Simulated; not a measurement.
## (SrO)1(KF)3 [001] superlattice, started as rocksalt type: from the cell to its phonons

Task: relax (SrO)1(KF)3 [001] superlattice, started as rocksalt type, then find its harmonic phonons.

Calculated with an electronic-structure code; DFT PBE, scalar-relativistic, plane waves, PAW.

The structure was built from a prototype and need not be the compound's stable phase.

**1. Set-up**

It takes space group P4/mmm (No. 123, tetragonal). The conventional cell has a = 3.749 Å, b = 3.749 Å, c = 10.605 Å, α = 90.00°, β = 90.00°, γ = 90.00°. Nearest to F lie 5 K at 2.65 Å and 1 Sr at 2.65 Å. Nearest to F lie 6 K at 2.65 Å. Nearest to K lie 5 F at 2.65 Å and 1 O at 2.65 Å. K has 6 F at 2.65 Å nearest. Nearest to O lie 2 K at 2.65 Å and 4 Sr at 2.65 Å. Sr has 4 O at 2.65 Å and 2 F at 2.65 Å nearest. Farther neighbours and most contacts between anions are not listed.

**2. Relaxation**

Harmonic phonons are second derivatives at a point where the forces vanish, and they are wanted at zero stress, so atoms and cell are relaxed first.

File input.yaml:

```yaml
crystal:
  lattice:
    - [2.65125, 2.65125, 0.0]
    - [-2.65125, 2.65125, 0.0]
    - [0.0, 0.0, 10.605]
  atoms:
    - { symbol: F, position: [0.0, 0.0, 0.25] }
    - { symbol: F, position: [0.5, 0.5, 0.5] }
    - { symbol: F, position: [0.0, 0.0, 0.75] }
    - { symbol: K, position: [0.5, 0.5, 0.25] }
    - { symbol: K, position: [0.0, 0.0, 0.5] }
    - { symbol: K, position: [0.5, 0.5, 0.75] }
    - { symbol: O, position: [0.5, 0.5, 0.0] }
    - { symbol: Sr, position: [0.0, 0.0, 0.0] }
kpoints:
  mp_grid: { grid: [6, 6, 2] }
hamiltonian:
  xc: pbe
scf:
  occupations: { method: gaussian, width: 0.02 }
output:
  forces: true
  stress: true
  eigenvalues: true
relax:
  adjacent_minimum: "off"
  f_tol: 0.005
  max_steps: 80
  cell: { stress_tol: 0.05 }
```

Launch:

```sh
$ dft run input.yaml --threads 8 --pin off --max-ram 14336MiB --backend cpu --events-out ev --progress --plain --runs-dir out
```

Numbers of over 12 decimals in the logs are rounded to 6 here.

The program printed:

```text
Engine: dft, x86_64-unknown-linux-gnu
Pseudopotentials: kind: paw
Pseudopotential: F, paw, valence charge 7, recommended cutoff 420 eV (normal), F.paw
Pseudopotential: K, paw, valence charge 9, recommended cutoff 420 eV (normal), K.paw
Pseudopotential: O, paw, valence charge 6, recommended cutoff 420 eV (normal), O.paw
Pseudopotential: Sr, paw, valence charge 10, recommended cutoff 420 eV (normal), Sr.paw
Functional definition: PBE
  parameter kappa = 0.804
  parameter beta = 0.066725
  exchange = pbe_x(kappa = kappa, mu = beta*pi^2/3)
  correlation = pbe_c(beta = beta)
Crystal: 8 atoms, lattice volume = 149.088 Å³
Basis set: ecut = 420 eV, 2923 PW (Γ), exchange–correlation on 54×54×144 points (8 copies of the dense FFT grid, shifted against one another)
Bands: 40, of which v1, the nominal top of the filled ones, is band 32 counted from 1 (31 counted from 0)
Symmetry: 16 space group operations
Space group: P4/mmm (ITA 123), of the structure as read, at distance tolerance 5.3e-5 Å
k-points: 20 of 72
Non-local potential: F, projectors of the file, l = 0: 2, l = 1: 2, l = 2: 1
Non-local potential: K, projectors of the file, l = 0: 3, l = 1: 2, l = 2: 2
Non-local potential: O, projectors of the file, l = 0: 2, l = 1: 2, l = 2: 1
Non-local potential: Sr, projectors of the file, l = 0: 3, l = 1: 2, l = 2: 2
PAW form: soft (Blöchl's): semilocal exchange-correlation on the pseudo side does not see the compensation charge
PAW one-centre angular grid: F, 110 points (default); XC on 64 Gauss nodes
PAW one-centre angular grid: K, 110 points (default); XC on 64 Gauss nodes
PAW one-centre angular grid: O, 110 points (default); XC on 64 Gauss nodes
PAW one-centre angular grid: Sr, 110 points (default); XC on 64 Gauss nodes
Initial density: superposition of atomic densities (neutral atoms: chi_scale 0, normalization atom), corrected by the library's trained network
Initial wavefunctions: pseudopotential atomic-orbital guess
Functional: x = pbe(κ = 0.804, μ = 0.219515), c = pbe(β = 0.066725)
SCF iter   1: F=—  HF=-11160.588761 eV  |F-HF|=—  |Δ(HF+E_count)|=         —  Δρ=1.10e-3  dr2=4.24e-3  ethr=1.77e-3  ⟨swp⟩=10.1  Hψ=4324  notcnv=0
preconditioner: auto → Resta (q_TF=auto, 2.370 Å⁻¹)  ε∞=3.1  [insulator: Δε(μ)=3.289 eV  Ē_g=15.804 eV  σ=0.020 eV  W_gap=1.00  n_scr=26 (ndim 8)  ℏωp=22.8 eV  f_vac=0.081  D(μ)=0.00/eV (n_scr^D=0)  ε∞_Penn≈3.1]
SCF iter   2: F=—  HF=-11160.588427 eV  |F-HF|=—  |Δ(HF+E_count)|=   3.34e-4  Δρ=8.72e-4  dr2=1.95e-3  ethr=6.63e-6  ⟨swp⟩=2.8  Hψ=1765  notcnv=0  defer=59
SCF iter   3: F=—  HF=-11160.588167 eV  |F-HF|=—  |Δ(HF+E_count)|=   2.60e-4  Δρ=4.05e-4  dr2=8.26e-4  ethr=3.04e-6  ⟨swp⟩=2.2  Hψ=1281  notcnv=0  defer=59
SCF iter   4: F=—  HF=-11160.587920 eV  |F-HF|=—  |Δ(HF+E_count)|=   2.47e-4  Δρ=2.62e-4  dr2=7.50e-5  ethr=1.29e-6  ⟨swp⟩=2.4  Hψ=1337  notcnv=0  defer=59
SCF iter   5: F=—  HF=-11160.587978 eV  |F-HF|=—  |Δ(HF+E_count)|=   5.80e-5  Δρ=1.04e-4  dr2=1.40e-5  ethr=1.17e-7  ⟨swp⟩=2.0  Hψ=1295  notcnv=0  defer=59
SCF iter   6: F=—  HF=-11160.587984 eV  |F-HF|=—  |Δ(HF+E_count)|=   5.38e-6  Δρ=3.61e-5  dr2=2.17e-6  ethr=2.19e-8  ⟨swp⟩=2.0  Hψ=1260  notcnv=0  defer=59
SCF iter   7: F=—  HF=-11160.587984 eV  |F-HF|=—  |Δ(HF+E_count)|=   7.68e-7  Δρ=1.10e-5  dr2=2.43e-7  ethr=3.39e-9  ⟨swp⟩=2.0  Hψ=1002  notcnv=0  defer=59
SCF iter   8: F=-11160.587985 eV  HF=-11160.587985 eV  |F-HF|=4.58e-8  |Δ(HF+E_count)|=   1.03e-7  Δρ=7.91e-6  dr2=6.16e-8  ethr=1.56e-10  ⟨swp⟩=11.2  Hψ=3946  notcnv=0
SCF 1 converged in 8 iterations: F = -11160.587985 eV  dr2 = 6.16e-8
  greatest PAW one-centre occupation: 0.988 electrons in one spin orbital (limit 2), on the K atom at site 5 (counted from 0), in its partial waves of l = 0
relax step   1: F+E_penalty+E_count = -11160.58798451 eV  Δ(F+E_penalty+E_count) = +0.000e0 eV  max|allowed force component| = 3.465e-1 eV/Å  Δτ_max = 0.0000 Å  P = +0.451 GPa  Ω = 149.088 Å³  (8 SCF iters, dr2 threshold 1.00e-7 eV, accepted)
Crystal: 8 atoms, lattice volume = 151.339 Å³
Basis set: ecut = 420 eV, 2941 PW (Γ), exchange–correlation on 54×54×144 points (8 copies of the dense FFT grid, shifted against one another)
Initial density: handed on by an earlier stage of this run
Initial wavefunctions: those handed on with the density
iter 1 solved again at ethr=5.25e-4 eV; its pass at ethr=3.10e-3 eV (dr2=3.36e-1 eV) is discarded
SCF iter   1: F=—  HF=-11160.725713 eV  |F-HF|=—  |Δ(HF+E_count)|=         —  Δρ=1.73e-2  dr2=3.37e-1  ethr=5.25e-4  ⟨swp⟩=1.7  Hψ=4213  notcnv=0
preconditioner: auto → Resta (q_TF=auto, 2.364 Å⁻¹)  ε∞=3.1  [insulator: Δε(μ)=1.934 eV  Ē_g=15.772 eV  σ=0.020 eV  W_gap=1.00  n_scr=28 (ndim 8)  ℏωp=22.6 eV  f_vac=0.087  D(μ)=0.00/eV (n_scr^D=0)  ε∞_Penn≈3.1]
SCF iter   2: F=—  HF=-11160.621019 eV  |F-HF|=—  |Δ(HF+E_count)|=   1.05e-1  Δρ=7.61e-3  dr2=5.67e-2  ethr=5.25e-4  ⟨swp⟩=2.9  Hψ=1316  notcnv=0
SCF iter   3: F=—  HF=-11160.603504 eV  |F-HF|=—  |Δ(HF+E_count)|=   1.75e-2  Δρ=3.24e-3  dr2=1.11e-2  ethr=8.85e-5  ⟨swp⟩=2.9  Hψ=1379  notcnv=0  defer=54
SCF iter   4: F=—  HF=-11160.601177 eV  |F-HF|=—  |Δ(HF+E_count)|=   2.33e-3  Δρ=9.57e-4  dr2=5.78e-4  ethr=1.74e-5  ⟨swp⟩=2.3  Hψ=1280  notcnv=0  defer=54
SCF iter   5: F=—  HF=-11160.601411 eV  |F-HF|=—  |Δ(HF+E_count)|=   2.34e-4  Δρ=3.51e-4  dr2=1.36e-4  ethr=9.04e-7  ⟨swp⟩=2.0  Hψ=1244  notcnv=0  defer=54
SCF iter   6: F=—  HF=-11160.601389 eV  |F-HF|=—  |Δ(HF+E_count)|=   2.19e-5  Δρ=8.16e-5  dr2=1.09e-5  ethr=2.13e-7  ⟨swp⟩=2.0  Hψ=1033  notcnv=0  defer=54
SCF iter   7: F=—  HF=-11160.601389 eV  |F-HF|=—  |Δ(HF+E_count)|=   5.89e-7  Δρ=2.71e-5  dr2=1.28e-6  ethr=1.70e-8  ⟨swp⟩=2.0  Hψ=957  notcnv=0  defer=54
SCF iter   8: F=-11160.601390 eV  HF=-11160.601390 eV  |F-HF|=1.88e-9  |Δ(HF+E_count)|=   5.01e-7  Δρ=5.21e-6  dr2=3.71e-8  ethr=1.25e-9  ⟨swp⟩=11.7  Hψ=3784  notcnv=0
SCF 2 converged in 8 iterations: F = -11160.601390 eV  dr2 = 3.71e-8
relax step   2: F+E_penalty+E_count = -11160.60138997 eV  Δ(F+E_penalty+E_count) = -1.341e-2 eV  max|allowed force component| = 3.521e-1 eV/Å  Δτ_max = 0.1371 Å  P = -0.056 GPa  Ω = 151.339 Å³  energy of the carried Pulay correction = -4.403e-3 eV  (8 SCF iters, dr2 threshold 8.00e-7 eV, accepted)
Crystal: 8 atoms, lattice volume = 151.246 Å³
iter 1 solved again at ethr=1.03e-4 eV; its pass at ethr=3.10e-3 eV (dr2=6.58e-2 eV) is discarded
SCF iter   1: F=—  HF=-11160.654888 eV  |F-HF|=—  |Δ(HF+E_count)|=         —  Δρ=6.28e-3  dr2=6.64e-2  ethr=1.03e-4  ⟨swp⟩=1.9  Hψ=3774  notcnv=0
preconditioner: auto → Resta (q_TF=auto, 2.364 Å⁻¹)  ε∞=3.0  [insulator: Δε(μ)=2.971 eV  Ē_g=15.797 eV  σ=0.020 eV  W_gap=1.00  n_scr=28 (ndim 8)  ℏωp=22.6 eV  f_vac=0.088  D(μ)=0.00/eV (n_scr^D=0)  ε∞_Penn≈3.0]
SCF iter   2: F=—  HF=-11160.634323 eV  |F-HF|=—  |Δ(HF+E_count)|=   2.06e-2  Δρ=2.60e-3  dr2=9.59e-3  ethr=1.03e-4  ⟨swp⟩=2.9  Hψ=1366  notcnv=0
SCF iter   3: F=—  HF=-11160.631500 eV  |F-HF|=—  |Δ(HF+E_count)|=   2.82e-3  Δρ=1.31e-3  dr2=2.17e-3  ethr=1.50e-5  ⟨swp⟩=2.5  Hψ=1440  notcnv=0  defer=36
SCF iter   4: F=—  HF=-11160.631080 eV  |F-HF|=—  |Δ(HF+E_count)|=   4.20e-4  Δρ=4.26e-4  dr2=1.47e-4  ethr=3.39e-6  ⟨swp⟩=2.0  Hψ=1318  notcnv=0  defer=36
SCF iter   5: F=—  HF=-11160.630700 eV  |F-HF|=—  |Δ(HF+E_count)|=   3.80e-4  Δρ=1.08e-4  dr2=1.35e-5  ethr=2.30e-7  ⟨swp⟩=2.0  Hψ=1217  notcnv=0  defer=36
SCF iter   6: F=—  HF=-11160.630700 eV  |F-HF|=—  |Δ(HF+E_count)|=   4.79e-8  Δρ=4.40e-5  dr2=2.43e-6  ethr=2.11e-8  ⟨swp⟩=2.0  Hψ=1252  notcnv=0  defer=36
SCF iter   7: F=-11160.630701 eV  HF=-11160.630701 eV  |F-HF|=1.65e-7  |Δ(HF+E_count)|=   5.95e-7  Δρ=1.09e-5  dr2=1.31e-7  ethr=1.25e-9  ⟨swp⟩=9.7  Hψ=3552  notcnv=0
SCF 3 converged in 7 iterations: F = -11160.630701 eV  dr2 = 1.31e-7
relax step   3: F+E_penalty+E_count = -11160.63070094 eV  Δ(F+E_penalty+E_count) = -2.931e-2 eV  max|allowed force component| = 3.896e-2 eV/Å  Δτ_max = 0.0460 Å  P = -0.029 GPa  Ω = 151.246 Å³  energy of the carried Pulay correction = -4.222e-3 eV  (7 SCF iters, dr2 threshold 8.00e-7 eV, accepted)
[...]
relax step   4: F+E_penalty+E_count = -11160.63168523 eV  Δ(F+E_penalty+E_count) = -9.843e-4 eV  max|allowed force component| = 1.356e-3 eV/Å  Δτ_max = 0.0101 Å  P = +0.017 GPa  Ω = 151.242 Å³  energy of the carried Pulay correction = -4.216e-3 eV  (6 SCF iters, dr2 threshold 1.12e-7 eV, accepted)
[...]
relax step   5: F+E_penalty+E_count = -11160.63156434 eV  Δ(F+E_penalty+E_count) = +1.209e-4 eV  max|allowed force component| = 2.561e-3 eV/Å  Δτ_max = 0.0030 Å  P = +0.000 GPa  Ω = 151.360 Å³  energy of the carried Pulay correction = -4.444e-3 eV  (6 SCF iters, dr2 threshold 3.20e-8 eV, accepted)
[...]
relax step   6: F+E_penalty+E_count = -11160.63742499 eV  Δ(F+E_penalty+E_count) = -5.861e-3 eV  max|allowed force component| = 2.424e-3 eV/Å  Δτ_max = 0.0000 Å  P = +0.078 GPa  Ω = 151.360 Å³  stress off target by 2.06e-1 GPa  SCF on the basis re-selected at this cell (its energy is not comparable with the rows above)  (7 SCF iters)
[...]
relax step   7: F+E_penalty+E_count = -11160.63700267 eV  Δ(F+E_penalty+E_count) = +4.223e-4 eV  max|allowed force component| = 2.716e-3 eV/Å  Δτ_max = 0.0028 Å  P = +0.002 GPa  Ω = 151.709 Å³  energy of the carried Pulay correction = -6.888e-4 eV  (6 SCF iters, dr2 threshold 1.06e-7 eV, accepted)
iter 1 solved again at ethr=2.41e-7 eV; its pass at ethr=3.10e-3 eV (dr2=1.55e-4 eV) is discarded
SCF iter   1: F=—  HF=-11160.637120 eV  |F-HF|=—  |Δ(HF+E_count)|=         —  Δρ=2.84e-5  dr2=2.42e-7  ethr=2.41e-7  ⟨swp⟩=3.7  Hψ=6732  notcnv=0
preconditioner: auto → Resta (q_TF=auto, 2.363 Å⁻¹)  ε∞=3.0  [insulator: Δε(μ)=2.794 eV  Ē_g=15.785 eV  σ=0.020 eV  W_gap=1.00  n_scr=28 (ndim 8)  ℏωp=22.6 eV  f_vac=0.091  D(μ)=0.00/eV (n_scr^D=0)  ε∞_Penn≈3.0]
SCF iter   2: F=—  HF=-11160.637780 eV  |F-HF|=—  |Δ(HF+E_count)|=   6.60e-4  Δρ=1.45e-5  dr2=8.21e-8  ethr=3.79e-10  ⟨swp⟩=3.0  Hψ=1705  notcnv=0
SCF iter   3: F=—  HF=-11160.637780 eV  |F-HF|=—  |Δ(HF+E_count)|=   5.04e-7  Δρ=6.52e-6  dr2=2.41e-8  ethr=1.28e-10  ⟨swp⟩=2.0  Hψ=1360  notcnv=0
SCF iter   4: F=—  HF=-11160.637781 eV  |F-HF|=—  |Δ(HF+E_count)|=   1.31e-7  Δρ=2.59e-6  dr2=4.67e-9  ethr=3.76e-11  ⟨swp⟩=2.0  Hψ=1230  notcnv=0
SCF iter   5: F=—  HF=-11160.637781 eV  |F-HF|=—  |Δ(HF+E_count)|=   1.87e-8  Δρ=1.44e-6  dr2=2.04e-9  ethr=7.29e-12  ⟨swp⟩=2.0  Hψ=1200  notcnv=0
SCF iter   6: F=—  HF=-11160.637781 eV  |F-HF|=—  |Δ(HF+E_count)|=   1.88e-9  Δρ=2.95e-7  dr2=2.43e-10  ethr=3.19e-12  ⟨swp⟩=2.0  Hψ=1200  notcnv=0
SCF iter   7: F=-11160.637781 eV  HF=-11160.637781 eV  |F-HF|=5.46e-12  |Δ(HF+E_count)|=  8.73e-11  Δρ=1.06e-7  dr2=1.61e-11  ethr=1.00e-12  ⟨swp⟩=5.3  Hψ=3061  notcnv=0
SCF 8 converged in 7 iterations: F = -11160.637781 eV  dr2 = 1.61e-11
relax step   8: F+E_penalty+E_count = -11160.63778060 eV  Δ(F+E_penalty+E_count) = -7.779e-4 eV  max|allowed force component| = 2.709e-3 eV/Å  Δτ_max = 0.0000 Å  P = +0.006 GPa  Ω = 151.709 Å³  stress off target by 4.19e-2 GPa  SCF on the basis re-selected at this cell (its energy is not comparable with the rows above)  (7 SCF iters)
basis re-selected at this cell: Δ(F+E_penalty+E_count) = -7.779e-4 eV, ΔP = +0.004 GPa vs the last step (what re-selecting the basis moved, of the pressure what is left beyond the Pulay correction that the steps carried, after the strain that the cell walked since its last selection, with what the two solves' SCF thresholds leave and, on support functions, any second-order correction that the steps lacked; it is no m [...]
SCF converged after 7 iterations
Free energy (F): -11160.637781 eV
Harris-Foulkes:  -11160.637781 eV  (|F-HF|=5.46e-12)
Internal energy: -11160.637781 eV  (E = F + TS)
E sigma→0 (E₀):  -11160.637781 eV
Fermi energy:    6.829494 eV
--- Per-component energies (eV) ---
  E_band       = -452.427187
  E_kinetic    = 1806.842727
  E_local      = -4255.605742  (includes V_loc(G=0)·N_el)
  E_nonlocal   = 507.719754
  E_hartree    = 1456.723430
  E_xc         = -897.701404
  E_vxc        = -1064.979187  (∫ρ·V_xc dr)
  E_paw        = -5798.759922  (= ΣΔE_a)
  E_vpaw       = -359.860051  (= ΣTr[D̂ρ^β])
  E_aug_tail   = 0.008545  (compensation charges beyond the density's cutoff)
  E_ewald      = -3979.865169
  E_smearing   = -0.000000  (= −TS)
  E_closure    = 0.000000  (closes the sum)
  Σ components = -11160.637781   (vs F -11160.637781, Δ=0.00e0)
--- Forces (eV/Å), atoms counted from 1 ---
  atom   1  F      0.00000000     0.00000000     0.00174343
  atom   2  F     -0.00000000    -0.00000000     0.00000000
  atom   3  F      0.00000000     0.00000000    -0.00174343
  atom   4  K      0.00000000     0.00000000     0.00270890
  atom   5  K      0.00000000    -0.00000000     0.00000000
  atom   6  K      0.00000000    -0.00000000    -0.00270890
  atom   7  O     -0.00000000     0.00000000     0.00000000
  atom   8  Sr    -0.00000000     0.00000000     0.00000000
  max |Σ_I F_I| component: 4.34e-19 eV/Å
--- Stress (GPa, compression-positive) ---
       -0.012590       0.000000       0.000000
        0.000000      -0.012590       0.000000
        0.000000       0.000000       0.041867
  P = ⅓ Tr σ = 0.0056 GPa (0.056 kbar)
--- Band table (eV; the first three rows and the last of 20) ---
  k-point 0: bands = [... 28 lower, 1.8982, 4.9651, 5.4324, 5.4324, 8.2264, 9.3475, 10.1294, 10.2193, ... 4 higher]
  k-point 1: bands = [... 28 lower, 1.8910, 4.9275, 5.4322, 5.4322, 8.7202, 9.0009, 9.3651, 10.5091, ... 4 higher]
  k-point 2: bands = [... 28 lower, 1.8127, 4.9415, 4.9423, 5.1977, 8.7495, 9.9178, 10.5378, 10.6212, ... 4 higher]
  k-point 19: bands = [... 28 lower, 1.8080, 5.1162, 5.1162, 5.1820, 9.8191, 9.8191, 10.5654, 10.5654, ... 4 higher]
--- Relaxed structure (6 steps of the walk, 6 accepted, 2 SCFs on fresh bases) ---
  F+E_penalty+E_count = -11160.63778060 eV   max|allowed force component| = 2.709e-3 eV/Å   (the final SCF, on the basis selected at the relaxed cell)
  cell:  # Å, volume = 151.7093 Å³
    - [2.640792, 2.640792, 0.0]
    - [-2.640792, 2.640792, 0.0]
    - [0.0, 0.0, 10.877114]
  atoms:
    - { symbol: F, position: [0, 0, 0.239619] }
    - { symbol: F, position: [0.5, 0.5, 0.5] }
    - { symbol: F, position: [0, 0, 0.760381] }
    - { symbol: K, position: [0.5, 0.5, 0.247236] }
    - { symbol: K, position: [0, 0, 0.5] }
    - { symbol: K, position: [0.5, 0.5, 0.752764] }
    - { symbol: O, position: [0.5, 0.5, 0] }
    - { symbol: Sr, position: [0, 0, 0] }
```

The job ended after 8.6 s (8 threads of Intel Xeon Platinum 8559C (Emerald Rapids), shared host; peak memory 0.68 GiB; 53 s of CPU time).

Relaxation path:

```tsv
step	energy less that of the first step (eV)	largest force component (eV/Å)	pressure (GPa)	volume (Å³)
1	0.0000	0.3465	0.45	149.09
2	-0.0134	0.3521	-0.06	151.34
3	-0.0427	0.0390	-0.03	151.25
4	-0.0437	0.0014	0.02	151.24
5	-0.0436	0.0026	0.00	151.36
6*	-0.0494	0.0024	0.08	151.36
7	-0.0490	0.0027	0.00	151.71
8*	-0.0498	0.0027	0.01	151.71
```

Relaxation steps marked * repeat the geometry before them on a plane-wave basis chosen anew for their cell, so energy and pressure can jump there.

The run keeps the 16 symmetry operations that it works with, so distortions that break them were not tested.

```tsv
conventional cell, symmetrised	before	after	change
a (Å)	3.749	3.735	-0.4 %
b (Å)	3.749	3.735	-0.4 %
c (Å)	10.605	10.877	+2.6 %
volume (Å³/atom)	18.64	18.96	+1.8 %
```

The atoms that moved most (Å, as changes of fractional coordinates times the final cell):

```tsv
atom	dx	dy	dz	length
F3	0.000	0.000	0.113	0.113
F1	0.000	0.000	-0.113	0.113
K6	0.000	0.000	0.030	0.030
K4	0.000	0.000	-0.030	0.030
```

Final coordinates:

```cif
data_structure
_symmetry_space_group_name_H-M 'P 1'
_symmetry_Int_Tables_number 1
_cell_length_a 3.7346
_cell_length_b 3.7346
_cell_length_c 10.8771
_cell_angle_alpha 90.000
_cell_angle_beta 90.000
_cell_angle_gamma 90.000
_cell_volume 151.71
loop_
_atom_site_label
_atom_site_type_symbol
_atom_site_fract_x
_atom_site_fract_y
_atom_site_fract_z
_atom_site_occupancy
F1 F 0.00000 0.00000 0.23962 1
F2 F 0.50000 0.50000 0.50000 1
F3 F 0.00000 0.00000 0.76038 1
K4 K 0.50000 0.50000 0.24724 1
K5 K 0.00000 0.00000 0.50000 1
K6 K 0.50000 0.50000 0.75276 1
O7 O 0.50000 0.50000 0.00000 1
Sr8 Sr 0.00000 0.00000 0.00000 1
```

A gap read on the k-mesh alone can miss the band edges.

This step gave:

| Quantity | Value |
| --- | --- |
| pressure | 0.005562 GPa |
| gap on the k-mesh | 2.794 eV |
| volume per atom | 18.96 Å³ |
| direct gap on mesh | 2.794 eV |

In this step the volume went from 18.64 to 18.96 Å³/atom.

**3. Tight relaxation**

Phonons need a cell at rest on their own settings, so the relaxation is repeated with tight tolerances on forces and stress, using the mesh and the filling of the phonon run that follows.

File input.yaml:

```yaml
crystal:
  lattice:
    - [2.6407924768, 2.6407924768, 0.0]
    - [-2.6407924768, 2.6407924768, 0.0]
    - [0.0, 0.0, 10.8771144177]
  atoms:
    - { symbol: F, position: [0.0, 0.0, 0.2396187394] }
    - { symbol: F, position: [0.5, 0.5, 0.5] }
    - { symbol: F, position: [0.0, 0.0, 0.7603812606] }
    - { symbol: K, position: [0.5, 0.5, 0.2472358147] }
    - { symbol: K, position: [0.0, 0.0, 0.5] }
    - { symbol: K, position: [0.5, 0.5, 0.7527641853] }
    - { symbol: O, position: [0.5, 0.5, 0.0] }
    - { symbol: Sr, position: [0.0, 0.0, 0.0] }
kpoints:
  mp_grid: { grid: [8, 8, 2] }
hamiltonian:
  xc: pbe
scf:
  occupations: { method: fixed }
output:
  forces: true
  stress: true
  eigenvalues: true
relax:
  adjacent_minimum: "off"
  f_tol: 0.001
  max_steps: 60
  cell: { stress_tol: 0.01 }
```

The program printed:

```text
[...]
Crystal: 8 atoms, lattice volume = 151.709 Å³
Basis set: ecut = 420 eV, 2933 PW (Γ), exchange–correlation on 50×50×150 points (8 copies of the dense FFT grid, shifted against one another)
Bands: 40, of which v1, the nominal top of the filled ones, is band 32 counted from 1 (31 counted from 0)
Symmetry: 16 space group operations
[...]
k-points: 30 of 128
[...]
- [2.640198, 2.640198, 0.0]
    - [-2.640198, 2.640198, 0.0]
    - [0.0, 0.0, 10.883482]
  atoms:
    - { symbol: F, position: [0, 0, 0.239675] }
    - { symbol: F, position: [0.5, 0.5, 0.5] }
    - { symbol: F, position: [0, 0, 0.760325] }
    - { symbol: K, position: [0.5, 0.5, 0.247310] }
    - { symbol: K, position: [0, 0, 0.5] }
    - { symbol: K, position: [0.5, 0.5, 0.752690] }
    - { symbol: O, position: [0.5, 0.5, 0.0] }
    - { symbol: Sr, position: [0, 0, 0.0] }
[key lines of the parts left out:]
SCF converged after 9 iterations
Free energy (F): -11160.637924 eV
Fermi energy:    5.432127 eV
P = ⅓ Tr σ = 0.0007 GPa (0.007 kbar)
```

Run time: 7.3 s. Hardware: 8 threads; peak memory 0.68 GiB; 48 s of CPU time.

Little changed from the start: no atom moved by 0.005 Å and no cell edge by 0.1 %.

This step gave:

| Item | Value |
| --- | --- |
| pressure | 6.61e-4 GPa |
| gap on the k-mesh | 2.792 eV |
| volume per atom | 18.97 Å³ |
| direct gap on mesh | 2.792 eV |

The largest force component left is 0.67 meV/Å and the pressure is 0.001 GPa, within the tolerances set. The cell now holds 18.97 Å³/atom.

(Continued in part 2 of 2.)

[Logs are printed without paths, hosts, clocks, repeated set-up lines and the standing remarks that a program may print on its own settings, such as how far it seeks lower states.]

[Hosts, paths, dates, database ids (printed as entryN), source tags and the programs' standing remarks are cut or masked in the printed files.]
